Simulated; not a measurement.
# Scaling the mid-gap decay constant of hypothetical MgCd₃S₄ along (001) from the LDA to the PBE gap

## What is wanted

A tunnelling estimate for a thin insulating film needs the decay constant of the evanescent state in the gap. Complex bands are often at hand from one functional only, while a different gap is preferred for the device model. The question is how to carry the decay constant from one gap to the other, and how strongly the choice of rule alters the transmission of a film.

The test case is cubic MgCd₃S₄, a hypothetical compound made by putting Mg for Zn in the ZnCd₃S₄ structure. The geometry is the same for both functionals, tunnelling runs along the normal of (001), and the parallel momentum is zero.

## Two bands and their loop

Let the band edges $E_c$ and $E_v$, with $E_g=E_c-E_v$, be coupled by a momentum matrix element $P$, and write $A=\hbar P/m_0$. Keeping only these two states gives

$$\begin{vmatrix}E_c+\frac{\hbar^2k^2}{2m_0}-E & Ak\\ Ak & E_v+\frac{\hbar^2k^2}{2m_0}-E\end{vmatrix}=0 .$$

The free-electron term is the same in both bands. It shifts the energy at which a given $k$ occurs, but not the largest decay constant, so it can be dropped here:

$$(E-E_c)(E-E_v)=(Ak)^2 .$$

In the gap the left side is negative and $k=i\kappa$. The product $(E_c-E)(E-E_v)$ is largest at mid-gap, where it equals $E_g^2/4$. Hence

$$\kappa_{\max}=\frac{E_g}{2A}.$$

Near the conduction edge $E-E_v\approx E_g$, so $E-E_c\approx A^2k^2/E_g$. Setting this equal to $\hbar^2k^2/2m$ gives

$$m=\frac{\hbar^2E_g}{2A^2},\qquad \kappa_{\max}=\frac{1}{\hbar}\sqrt{\frac{mE_g}{2}},$$

the second being Franz's form. With the free-electron term restored, $1/m$ is the mean of the inverse electron and light-hole masses, since the loop joins the conduction band to the light-hole band.

The two forms are equivalent for one gap but suggest different rules for a change of gap. If $A$ stays, the mass grows with the gap and $\kappa_{\max}\propto E_g$. If $m$ stays, $\kappa_{\max}\propto\sqrt{E_g}$.

Both rules are limits of one model. Let more distant states add $+\beta k^2$ to the upper band and $-\beta k^2$ to the lower. At mid-gap the determinant then gives $(E_g/2-\beta\kappa^2)^2=A^2\kappa^2$, or

$$A\kappa+\beta\kappa^2=\frac{E_g}{2}.$$

With $s=2\beta\kappa^2/E_g$, the share of the distant states, differentiation at fixed $A$ and $\beta$ gives

$$\frac{d\ln\kappa}{d\ln E_g}=\frac{1}{1+s}.$$

The power is 1 for $s=0$ and 1/2 for $s=1$.

For a uniform film the tunnelling exponent is $-2\int_0^d\kappa\,dz=-2\kappa d$. If the energy stays at the top of the loop and the interface prefactor is unchanged, the transmission changes by

$$f=e^{-2(\kappa_2-\kappa_1)d}.$$

## Working

| quantity | symbol | value | unit | origin |
| --- | --- | --- | --- | --- |
| gap before | $E_{g,1}$ | 1.514 | eV | computed [1] |
| largest decay constant before (vertex of the loop) | $\kappa_1$ | 0.1274 | 1/Å | computed [1] |
| gap after | $E_{g,2}$ | 1.786 | eV | computed [2] |
| film thickness | $d$ | 15 | Å | chosen condition |
| computed largest decay constant after | $\kappa_2$ | 0.1483 | 1/Å | computed [2] |

[1] Computed: unnamed code, LDA DFT, plane waves, PAW files; complex bands by layer matching along the plane's normal.

[2] Computed: unnamed code, PBE DFT, plane waves, PAW files; complex bands by layer matching along the plane's normal.

Constants: $\hbar^2/2m_0$ = 3.81 eV Å².

The ratio of the computed gaps is

$$r=\frac{E_{g,2}}{E_{g,1}}=\frac{1.786\ \text{eV}}{1.514\ \text{eV}}=1.180 .$$

The LDA loop fixes the coupling and the mean edge mass:

$$A=\frac{E_{g,1}}{2\kappa_1}=\frac{1.514\ \text{eV}}{2\times0.1274\ \text{Å}^{-1}}=5.94\ \text{eV Å},$$

$$\frac{m}{m_0}=\frac{4(\hbar^2/2m_0)\kappa_1^2}{E_{g,1}}=\frac{4\times3.81\times0.1274^2}{1.514}=0.163 .$$

In the last fraction the units eV Å² and Å⁻² leave eV, which cancels against the gap.

With the coupling held fixed,

$$\kappa_2^{(A)}=\kappa_1r=0.1274\times1.180=0.1503\ \text{Å}^{-1}.$$

With the mass held fixed,

$$\kappa_2^{(m)}=\kappa_1\sqrt r=0.1274\times\sqrt{1.180}=0.1384\ \text{Å}^{-1}.$$

For the chosen film of 15 Å the transmission changes by

$$f^{(A)}=e^{-2(0.1503-0.1274)\times15}=0.503,$$

$$f^{(m)}=e^{-2(0.1384-0.1274)\times15}=0.719 .$$

The power that joins the two computed loops is

$$n=\frac{\ln(\kappa_2/\kappa_1)}{\ln r}=\frac{\ln(0.1483/0.1274)}{\ln1.180}=0.92 .$$

| step | symbol | value | unit |
| --- | --- | --- | --- |
| ratio of the gaps | $r$ | 1.180 | – |
| coupling that the first loop implies | $A$ | 5.94 | eV Å |
| mean edge mass that it implies | $m$ | 0.163 | m₀ |
| decay constant after, fixed coupling | $\kappa_2^{(A)}$ | 0.1503 | 1/Å |
| decay constant after, fixed mass | $\kappa_2^{(m)}$ | 0.1384 | 1/Å |
| change of the transmission at the top of the loop, fixed coupling | $f^{(A)}$ | 0.503 | – |
| the same, fixed mass | $f^{(m)}$ | 0.719 | – |
| power of the gap that the two computed loops follow | $n$ | 0.92 | – |

| quantity | estimate | reference | unit | estimate less reference |
| --- | --- | --- | --- | --- |
| largest decay constant after, fixed coupling | 0.1503 | 0.1483 (a) | 1/Å | +0.0020 (+1.3 %) |
| largest decay constant after, fixed mass | 0.1384 | 0.1483 (a) | 1/Å | −0.0099 (−6.7 %) |
| change of the transmission, fixed coupling | 0.503 | 0.534 (a) | – | −0.031 (−5.8 %) |

(a) Full calculation, as in [2].

## Answer and its doubt

The decay constant follows the gap almost in proportion, and the transmission of the 15 Å film falls to about half. The fixed-coupling rule is the one to use between these two functionals.

The reference for $\kappa_2$ is the complex band structure computed with PBE. Since the estimate starts from a computed loop, the fair measure is the change. The computed decay constant rises by 0.0209 Å⁻¹; fixed coupling predicts 0.0229 Å⁻¹, about a tenth too much, and fixed mass 0.0110 Å⁻¹, about half of what is needed. The reference transmission factor, 0.534, is the same exponential with the computed $\kappa_2$ inserted. It shows what the error in $\kappa$ costs, and is no separate test of the tunnelling formula.

The small excess of the fixed-coupling estimate would follow if distant states, on balance, add to the curvature of the two edge bands ($\beta>0$). If $A$ and $\beta$ are unchanged, $n=0.92$ means $s\approx0.09$: these states supply about a tenth of the half-gap at the vertex, and the coupling of the two edge bands supplies the rest. This is only one reading, argued from the model: a coupling 1.3 % larger in PBE would have the same effect, and the two vertex values alone cannot tell these causes apart.

## What would do better

Local and semilocal functionals usually give gaps that are too small, for sulfides of this kind often by 1 eV or more. An increase of 1 eV changes the exponent of the 15 Å film by about −2.5 at fixed coupling and by about −1.1 at fixed mass. The transmission then drops by a factor of about twelve, or of about three.

The success of fixed coupling between LDA and PBE does not settle which rule holds for that larger step. Hybrid functionals and quasiparticle methods contain a nonlocal potential, which adds to the velocity matrix element and can raise $A$ along with the gap. A rigid upward shift of the conduction bands even leaves the edge masses unchanged. For that step the two rules are therefore best kept as a bracket, and complex bands from such a method would decide between them. For a related film that can be grown, the slope of the natural logarithm of the low-bias current against thickness would give $-2\kappa$ at the working energy.

## Use in a design

In a barrier design, $\kappa$ sets the thickness for a wanted transmission. The vertex value applies when the Fermi level lies near the top of the loop; closer to a band edge the decay is slower, and its change with the gap depends on which edge the level is tied to.

At the vertex, 1 Å of extra thickness lowers the transmission by about a quarter. The 6 % error of the fixed-coupling rule thus corresponds to some 0.2 Å of film, well below one atomic layer, and is harmless in choosing a thickness. An error of 1 eV in the gap corresponds to several ångströms, which a design with a set resistance cannot bear.

Wall times in the study that this comes from, which may hold more runs than are used here (MgCd3S4, 8 atoms, k-mesh 4×4×4, cutoff 420 eV), all on 2 threads of Intel Xeon Platinum 8488C (Sapphire Rapids), shared host:

| run | level | wall time |
| --- | --- | --- |
| cell relaxation | LDA | 11 s |
| SCF and bands | LDA | 20 s |
| SCF and transmission | LDA | 37 s |
| SCF and bands | PBE | 19 s |
| SCF and transmission | PBE | 35 s |
